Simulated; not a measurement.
# Simulated STM of 1T-HgClI, 2 layers, AB, part 2 of 3

What would an STM show on 1T-HgClI, 2 layers, AB at several biases?

Plane-wave DFT, PBE-D4, built-in PAW (the session's first sound run).

So far. Step 2 (Relaxation): The lattice constant a goes from 3.451 to 4.140 Å.

## (3) Band densities for the images

This step: plane-wave DFT, PBE-D4, built-in PAW; Tersoff-Hamann images.

In the Tersoff-Hamann model the current follows the density of the states between the Fermi level and the bias, at the tip's place. That density is a faint tail, so the mesh is dense, empty bands are added and converged tightly, and narrow windows give the spectrum.

The cell differs from the one that the last finished run ended in (c 49.011 → 26.482 Å).

input.yaml

```yaml
crystal:
  lattice:
    - [4.139503874, 0.0, 0.0]
    - [-2.069751937, 3.5849155139, 0.0]
    - [0.0, 0.0, 26.4823805583]
  atoms:
    - { symbol: I, position: [0.6666666667, 0.3333333333, 0.3209681237] }
    - { symbol: Hg, position: [0.0, 0.0, 0.388930978] }
    - { symbol: Cl, position: [0.3333333333, 0.6666666667, 0.4412024929] }
    - { symbol: I, position: [0.0, 0.0, 0.5587041317] }
    - { symbol: Hg, position: [0.3333333333, 0.6666666667, 0.6263956304] }
    - { symbol: Cl, position: [0.6666666667, 0.3333333333, 0.6790318763] }
kpoints:
  mp_grid: { grid: [24, 24, 1] }
hamiltonian:
  xc: pbe
  dispersion: d4
scf:
  occupations: { method: fermi_dirac, width: 0.05 }
  convergence: { dr2_threshold: 1.0e-09 }
  n_extra_bands: 13
efield:
  axis: 3
  dipole_correction: true
  ramp_position: 0.97
  ramp_width: 0.06
output:
  band_densities:
    - { e_range: [-1.0, 0] }
    - { e_range: [-1.5, 0] }
    - { e_range: [-2.5, 0] }
    - { e_range: [0, 1.0] }
    - { e_range: [0, 1.5] }
    - { e_range: [0, 2.5] }
    - { e_range: [-3.0, -2.8] }
    - { e_range: [-2.8, -2.6] }
    - { e_range: [-2.6, -2.4] }
    - { e_range: [-2.4, -2.2] }
    - { e_range: [-2.2, -2.0] }
    - { e_range: [-2.0, -1.8] }
    - { e_range: [-1.8, -1.6] }
    - { e_range: [-1.6, -1.4] }
    - { e_range: [-1.4, -1.2] }
    - { e_range: [-1.2, -1.0] }
    - { e_range: [-1.0, -0.8] }
    - { e_range: [-0.8, -0.6] }
    - { e_range: [-0.6, -0.4] }
    - { e_range: [-0.4, -0.2] }
    - { e_range: [-0.2, 0.0] }
    - { e_range: [0.0, 0.2] }
    - { e_range: [0.2, 0.4] }
    - { e_range: [0.4, 0.6] }
    - { e_range: [0.6, 0.8] }
    - { e_range: [0.8, 1.0] }
    - { e_range: [1.0, 1.2] }
    - { e_range: [1.2, 1.4] }
    - { e_range: [1.4, 1.6] }
    - { e_range: [1.6, 1.8] }
    - { e_range: [1.8, 2.0] }
    - { e_range: [2.0, 2.2] }
    - { e_range: [2.2, 2.4] }
    - { e_range: [2.4, 2.6] }
    - { e_range: [2.6, 2.8] }
    - { e_range: [2.8, 3.0] }
  band_residual_tolerance: 0.0001
  dos: { projected: true, e_range: [-5, 4] }
  write_potential: true
  write_density: true
  volumetric_format: npy
```

On the command line:

```sh
> dft run input.yaml --threads 2 --pin off --max-ram 3072MiB --backend cpu --events-out ev --progress --plain --runs-dir out
```

Numbers of over 12 decimals in the logs are rounded to 6 here.

The log of the run:

```text
[...]
Crystal: 6 atoms, lattice volume = 392.992 Å³
Basis set: ecut = 420 eV, 7577 PW (Γ)
Bands: 57, of which v1, the nominal top of the filled ones, is band 44 counted from 1 (43 counted from 0)
Symmetry: 6 space group operations
[...]
k-points: 61 of 576 (time reversal used)
[...]
SCF iter   1: F=—  HF=-44815.512530 eV  |F-HF|=—  |Δ(HF+E_count)|=         —  Δρ=1.54e-3  dr2=5.49e-2  ethr=1.77e-3  p=-0.141 e·Å  D=-6.51e-2 V/Å  ΔV_dip=1.72 eV  dr2_dipole=9.46e-3  V_vac-E_F(+/−)=6.66/4.94 eV  ⟨swp⟩=11.8  Hψ=18411  notcnv=0  defer=131
efield: sawtooth ramp at fractional position 0.9700 (set: `efield.ramp_position`, or a place that a band, a saddle search or an elastic batch's reference lends), width 0.0600; the density the first Hamiltonian is built on has a dipole p = -0.141 e·Å; the dipole correction subtracts the counter field D = -6.51e-2 V/Å, which shifts the + side's vacuum level by +1.72 eV against the − side's; the planar-averaged density in the ramp window peaks in size at 1.7e-5 e/Å³
[...]
SCF iter   2: F=—  HF=-44815.508048 eV  |F-HF|=—  |Δ(HF+E_count)|=   4.48e-3  Δρ=9.41e-4  dr2=1.97e-2  ethr=6.24e-5  p=-0.095 e·Å  D=-4.36e-2 V/Å  ΔV_dip=1.16 eV  dr2_dipole=8.46e-3  V_vac-E_F(+/−)=6.20/5.05 eV  ⟨swp⟩=3.2  Hψ=6255  notcnv=0  defer=407
[...]
SCF iter  10: F=-44815.504060 eV  HF=-44815.504060 eV  |F-HF|=2.33e-10  |Δ(HF+E_count)|=   6.66e-9  Δρ=2.61e-7  dr2=3.51e-10  ethr=1.14e-12  p=-0.123 e·Å  D=-5.68e-2 V/Å  ΔV_dip=1.50 eV  dr2_dipole=1.39e-13  V_vac-E_F(+/−)=6.33/4.82 eV  ⟨swp⟩=17.7  Hψ=16390  notcnv=0
SCF 1 converged in 10 iterations: F = -44815.504060 eV  dr2 = 3.51e-10
[...]
SCF converged after 10 iterations
Free energy (F): -44815.504060 eV
[...]
Internal energy: -44815.504048 eV  (E = F + TS)
E sigma→0 (E₀):  -44815.504054 eV
Entropy (-TS):   -0.000012 eV (-0.002 meV/atom)
Fermi energy:    0.321009 eV
Dipole field:    D = -0.056817 V/Å  (p = -0.123396 e·Å, saw-weighted, corrected)
Work function:   Φ+ = 6.3266 eV   Φ− = 4.8220 eV
Levels:          The Fermi level and band energies are counted from a zero that moves with the ramp; work functions are not
[...]
--- Band table (eV; the first three rows and the last of 61) ---
  k-point 0: bands = [... 40 lower, -0.8033, -0.8033, -0.1171, -0.1171, 0.7361, 1.7165, 3.8731, 4.6067, ... 9 higher]
  k-point 1: bands = [... 40 lower, -0.8781, -0.8146, -0.1897, -0.1280, 0.7908, 1.7454, 3.9445, 4.6762, ... 9 higher]
  k-point 2: bands = [... 40 lower, -1.0763, -0.8465, -0.3770, -0.1590, 0.9232, 1.8195, 4.1353, 4.8316, ... 9 higher]
  k-point 60: bands = [... 40 lower, -1.9681, -1.5121, -1.2278, -0.7693, 1.2897, 2.0295, 5.2491, 5.7015, ... 9 higher]
--- Band densities, each state counted as filled ---
  window                                       electrons  max residual (eV)  cut levels
  e_range: [-1, 0]                              1.350694             2.3e-6           0
  e_range: [-1.5, 0]                            4.458333             3.8e-6           0
  e_range: [-2.5, 0]                           10.687500             3.8e-6           0
  e_range: [0, 1]                               1.750000             4.5e-5           0
  e_range: [0, 1.5]                             2.534722             4.5e-5           0
  e_range: [0, 2.5]                             4.000000             4.5e-5           0
  e_range: [-3, -2.8]                           1.201389             1.4e-6           0
  e_range: [-2.8, -2.6]                         1.333333             2.4e-6           0
  e_range: [-2.6, -2.4]                         1.239583             1.1e-6           0
  e_range: [-2.4, -2.2]                         1.131944             2.1e-6           0
  e_range: [-2.2, -2]                           1.736111             3.2e-6           0
  e_range: [-2, -1.8]                           1.375000             3.2e-6           0
  e_range: [-1.8, -1.6]                         0.729167             3.0e-6           0
  e_range: [-1.6, -1.4]                         0.913194             3.0e-6           0
  e_range: [-1.4, -1.2]                         1.437500             3.3e-6           0
  e_range: [-1.2, -1]                           1.295139             3.8e-6           0
  e_range: [-1, -0.8]                           0.697917             2.1e-6           0
  e_range: [-0.8, -0.6]                         0.416667             2.0e-6           0
  e_range: [-0.6, -0.4]                         0.236111             2.3e-6           0
  e_range: [-0.4, -0.2]                         0.000000                  -           0
  e_range: [-0.2, 0]                            0.000000                  -           0
  e_range: [0, 0.2]                             0.000000                  -           0
  e_range: [0.2, 0.4]                           0.000000                  -           0
  e_range: [0.4, 0.6]                           0.243056             4.5e-5           0
  e_range: [0.6, 0.8]                           0.479167             2.8e-5           0
  e_range: [0.8, 1]                             1.027778             2.5e-5           0
  e_range: [1, 1.2]                             0.250000             2.2e-5           0
  e_range: [1.2, 1.4]                           0.243056             1.4e-5           0
  e_range: [1.4, 1.6]                           0.604167             1.8e-5           0
  e_range: [1.6, 1.8]                           1.152778             1.9e-5           0
  e_range: [1.8, 2]                             0.000000                  -           0
  e_range: [2, 2.2]                             0.000000                  -           0
  e_range: [2.2, 2.4]                           0.000000                  -           0
  e_range: [2.4, 2.6]                           0.000000                  -           0
  e_range: [2.6, 2.8]                           0.000000                  -           0
  e_range: [2.8, 3]                             0.000000                  -           0
```

Wall time 47 s (2 threads of Intel Xeon Platinum 8559C (Emerald Rapids), shared host); peak memory 1.6 GiB; 92 s of CPU time.

In the SCF lines HF is the Harris–Foulkes energy and dr2 the Hartree energy of the density residual, in eV; the loop may stop once dr2 is under the threshold and the program's other checks hold. Hψ counts applications of the Hamiltonian.

This step gave:

| Item | Value |
| --- | --- |
| dipole along the normal | -0.1234 e·Å |
| decay constant at -1 V | 1.464 Å⁻¹ |
| decay constant at -1.5 V | 1.553 Å⁻¹ |
| decay constant at -2.5 V | 1.561 Å⁻¹ |
| decay constant at +1 V | 1.224 Å⁻¹ |
| decay constant at +1.5 V | 1.201 Å⁻¹ |
| decay constant at +2.5 V | 1.179 Å⁻¹ |
| step between the vacuum levels | 1.505 eV |

Tip height over the top atom over a1 and a2. Constant current at the density 4.303e-05 e/Å^3, sample bias +1.5 V.

Ten even steps from '_' (2.16 Å) to '@' (2.60 Å), each cell a mean:
```
%%%%%%%%%%############****************############%%%%%%%%%%
%%%%%%########******++++++++++++++++******##########%%%%%%%%
%%%%######****++++++==============++++++****######%%%%%%%%%%
%%%%####****++====----::::::::----==++++****####%%%%%%%%%%%%
%%####****++==--::::........::::--====++**####%%%%%%%%%%%%%%
%%##****++==--::....______....::--==++****##%%%%%%@@@@@@%%%%
%%##**++==--::..__________..::--==++****##%%%%@@@@@@@@@@%%%%
####**++==--::..__________..::--==++**##%%%%@@@@@@@@@@@@%%%%
##**++==--::....______..::--==++****##%%%%@@@@@@@@@@@@@@%%%%
##**++==----::........::--==++**####%%%%@@@@@@@@@@@@@@@@%%%%
##**++====--::::::::----==++**####%%%%@@@@@@@@@@@@@@@@@@%%%%
##****++====------====++****##%%%%@@@@@@@@@@@@@@@@@@@@@@%%%%
##****++++========++****####%%%%@@@@@@@@@@@@@@@@@@@@@@@@%%%%
####****++++++++****####%%%%@@@@@@@@@@@@@@@@@@@@@@@@@@@@%%%%
%%####**********####%%%%@@@@@@@@@@@@@@@@@@@@@@@@@@@@@@@@%%%%
%%################%%%%@@@@@@@@@@@@@@@@@@@@@@@@@@@@@@@@@@%%%%
%%############%%%%%%@@@@@@@@@@@@@@@@@@@@@@@@@@@@@@@@@@@@%%%%
%%%%######%%%%%%%%@@@@@@@@@@@@@@@@@@@@@@@@@@@@@@@@@@@@@@%%%%
%%%%%%%%%%%%%%%%@@@@@@@@@@@@@@@@@@@@@@@@@@@@@@@@@@@@@@@@%%%%
%%%%%%%%%%%%%%%%@@@@@@@@@@@@@@@@%%%%@@@@@@@@@@@@@@@@%%%%%%%%
%%%%%%%%%%%%%%%%%%%%%%%%%%%%%%%%%%%%%%%%%%%%%%%%%%%%%%%%%%%%
%%%%%%%%%%%%%%%%%%%%%%##################%%%%%%%%%%%%%%%%%%%%
```
Columns: a1 from 0 to 0.967; rows upwards: a2 from 0 to 0.967.

Tip height over the top atom over a1 and a2. Constant current at the density 5.895e-06 e/Å^3, sample bias +1 V.

Ten even steps from '0' (2.31 Å) to '9' (2.70 Å), each cell a mean:
```
000011223334444444433322110000
000111222233333333322211110000
111111112222222222221111111111
221111111111111111111111222222
222211111000000011112222233333
332221100000000011222333444443
433221100000000112334445555554
443321100000001223445556666655
543321100000112344566677777665
544321100001223455677788887766
544321100112234566788888888776
543321111123455678889999988776
543221111234556788999999988776
543211112344567889999999988765
432211123345678899999999887765
332111223456678899999999877654
321111233456778899999988776543
211111234556778889998887765433
110111234556778888888776654322
000011234456677777777665443211
000011234455666666665554332110
000011233445555555554433221100
```
Columns: a1 from 0 to 0.967; rows upwards: a2 from 0 to 0.967.

Tip height over the top atom over a1 and a2. Constant current at the density 1.060e-04 e/Å^3, sample bias -1.5 V.

Ten even steps from '_' (1.91 Å) to '@' (2.82 Å), each cell a mean:
```
______..::::--====++++++**********++++++++==----::::..______
........::::----======++++++++++++======------::::......____
::::::::::::::------==============--------::::::::::::::::::
----::::::::::::::::------------::::::::::::::--------------
==--------::::::::::::::::::::::::::::--------==============
++====------::::..............::::------====++++++++++++++++
++++====----::......____....::::--====++++++****************
**++++====--::....____....::----==++++******############****
****++====--::........::::--==++++****######%%%%%%%%%%######
****++++==--::......::::--==++****####%%%%%%%%%%%%%%%%%%####
##**++====--::::::::----==++****####%%%%%%@@@@@@@@%%%%%%%%##
##**++==----::::::--====++**####%%%%@@@@@@@@@@@@@@@@%%%%%%##
****++==--::::::--====++**####%%%%@@@@@@@@@@@@@@@@@@%%%%%%##
**++==----::::----==++**####%%%%@@@@@@@@@@@@@@@@@@@@%%%%####
++++==--::::----==++****##%%%%@@@@@@@@@@@@@@@@@@@@%%%%%%##**
++==--::::::--====++**####%%%%@@@@@@@@@@@@@@@@@@@@%%%%##****
==--::::::::--==++****##%%%%%%@@@@@@@@@@@@@@@@%%%%%%##****++
--::::..::::--==++****##%%%%%%@@@@@@@@@@@@@@%%%%####**++++==
::......::::--==++****##%%%%%%%%@@@@@@%%%%%%%%####**++++==--
..____..::----==++****####%%%%%%%%%%%%%%%%####****++==--::::
______..::----==++******##################****++++==--::..__
______..::::--==++++******##########******++++==----::..____
```
Columns: a1 from 0 to 0.967; rows upwards: a2 from 0 to 0.967.

Tip height over the top atom over a1 and a2. Constant current at the density 1.309e-07 e/Å^3, sample bias -1 V.

Ten even steps from '0' (3.91 Å) to '9' (4.10 Å), each cell a mean:
```
000112233344444444443332211000
001112223333333333332222111000
111122222222222222222221111111
222222211111111111222222222222
332222111100001111222223333333
333222110000000112223344444444
443321100000001122334455555555
544321100000011233455566666665
544321100000122345566777777766
554321100011233456677888887776
554321111112344567788888888776
554321111223456678899999988876
544322112234567788999999998876
543222222345667889999999988776
433222223455678899999999988765
432222233456778999999999887655
322112234556788999999998876554
211112234566788899999887765443
111112234566778888888876654332
100112234556777787777665543221
000012234456667777666554332110
000112234455566666555443221100
```
Columns: a1 from 0 to 0.967; rows upwards: a2 from 0 to 0.967.

Density over a1 and a2. Constant height 4 Å over the top atom, sample bias +1 V.

Ten even steps from '_' (1.39 × 1e-7 e/Å³) to '@' (1.93 × 1e-7 e/Å³), each cell a mean:
```
............::::::::--------------------::::::::............
..............::::::::::::::::::::::::::::::................
............................................................
::..............................................::::::::::::
::::::..........__________________........::::::::::::::::::
--::::::......__________________......::::::----------------
----::::....__________________......::::------============--
----::::....________________....::::----====++++++++++++====
==--::::....______________....::----====++++**********++++==
==--::::....____________....::--====++****##########****++++
==--::::....________....::::--==++++**####%%%%%%%%####****++
==--::::......__......::----==++**####%%%%@@@@@@%%%%##****++
==--::::............::----==++**##%%%%@@@@@@@@@@%%%%##****++
==--::::..........::----==++**##%%%%@@@@@@@@@@@@%%%%##**++==
--::::........::::----==++**##%%%%@@@@@@@@@@@@@@%%##****++==
--::::........::::--==++****##%%%%@@@@@@@@@@@@%%####**++==--
::::........::::----==++**####%%%%@@@@@@@@%%%%####**++==----
::..........::::--====++**####%%%%%%%%%%%%####****++==----::
............::::--====++****##############****++++==----::::
..........::::::--====++++****************++++====--::::....
............::::----====++++++++++++++++======----::::......
............::::------==================------::::::........
```
Columns: a1 from 0 to 0.967; rows upwards: a2 from 0 to 0.967.

The local density of states 4 A over the top atom by energy, zero at the Fermi level of the run, which the smearing sets inside the gap; values in e/(Å³ eV):

| energy (eV) | mean over the cell | over Cl (atom 6) | over Hg (atom 5) |
| --- | --- | --- | --- |
| -2.90 | 6.5e-7 | 1.0e-6 | 5.1e-7 |
| -2.70 | 8.8e-7 | 1.4e-6 | 6.8e-7 |
| -2.50 | 2.0e-6 | 4.5e-6 | 6.2e-7 |
| -2.30 | 1.7e-6 | 3.1e-6 | 8.4e-7 |
| -2.10 | 1.6e-6 | 3.0e-6 | 8.2e-7 |
| -1.90 | 2.4e-6 | 4.3e-6 | 1.6e-6 |
| -1.70 | 2.1e-6 | 3.5e-6 | 1.5e-6 |
| -1.50 | 7.9e-7 | 2.0e-6 | 2.7e-7 |
| -1.30 | 2.3e-6 | 4.4e-6 | 1.6e-6 |
| -1.10 | 1.6e-6 | 3.6e-6 | 8.7e-7 |
| -0.90 | 4.8e-7 | 7.0e-7 | 3.7e-7 |
| -0.70 | 1.5e-7 | 1.6e-7 | 1.2e-7 |
| -0.50 | 2.6e-8 | 2.6e-8 | 2.2e-8 |
| -0.30 | 0 | 0 | 0 |
| -0.10 | 0 | 0 | 0 |
| 0.10 | 0 | 0 | 0 |
| 0.30 | 0 | 0 | 0 |
| 0.50 | 2.7e-7 | 3.1e-7 | 2.3e-7 |
| 0.70 | 3.1e-7 | 3.7e-7 | 2.7e-7 |
| 0.90 | 2.2e-7 | 2.8e-7 | 1.9e-7 |
| 1.10 | 1.9e-8 | 2.7e-8 | 1.6e-8 |
| 1.30 | 1.1e-6 | 1.0e-6 | 3.7e-7 |
| 1.50 | 7.4e-6 | 8.4e-6 | 6.2e-6 |
| 1.70 | 9.1e-6 | 1.2e-5 | 7.7e-6 |
| 1.90 | 0 | 0 | 0 |
| 2.10 | 0 | 0 | 0 |
| 2.30 | 0 | 0 | 0 |
| 2.50 | 0 | 0 | 0 |
| 2.70 | 0 | 0 | 0 |
| 2.90 | 0 | 0 | 0 |

States from -1 to 0 eV. Planar mean of the window's density against height over the top atom:

| height over the top atom (Å) | planar mean of the window's density (e/Å³) |
| --- | --- |
| 1.50 | 2.4e-4 |
| 1.75 | 1.1e-4 |
| 2.00 | 5.0e-5 |
| 2.25 | 2.3e-5 |
| 2.50 | 1.1e-5 |
| 2.75 | 5.2e-6 |
| 3.00 | 2.5e-6 |
| 3.25 | 1.2e-6 |
| 3.50 | 5.7e-7 |
| 3.75 | 2.7e-7 |
| 4.00 | 1.3e-7 |
| 4.25 | 6.3e-8 |
| 4.50 | 3.0e-8 |
| 4.75 | 1.5e-8 |
| 5.00 | 7.1e-9 |
| 5.25 | 3.4e-9 |
| 5.50 | 1.7e-9 |
| 5.75 | 8.1e-10 |
| 6.00 | 3.9e-10 |
| 6.25 | 1.9e-10 |
| 6.50 | 9.2e-11 |
| 6.75 | 4.5e-11 |

(Continued in part 3 of 3.)

[Logs are printed without paths, hosts, clocks, repeated set-up lines and the standing remarks that a program may print on its own settings, such as how far it seeks lower states.]

[Hosts, paths, dates, database ids (printed as entryN), source tags and the programs' standing remarks are cut or masked in the printed files.]
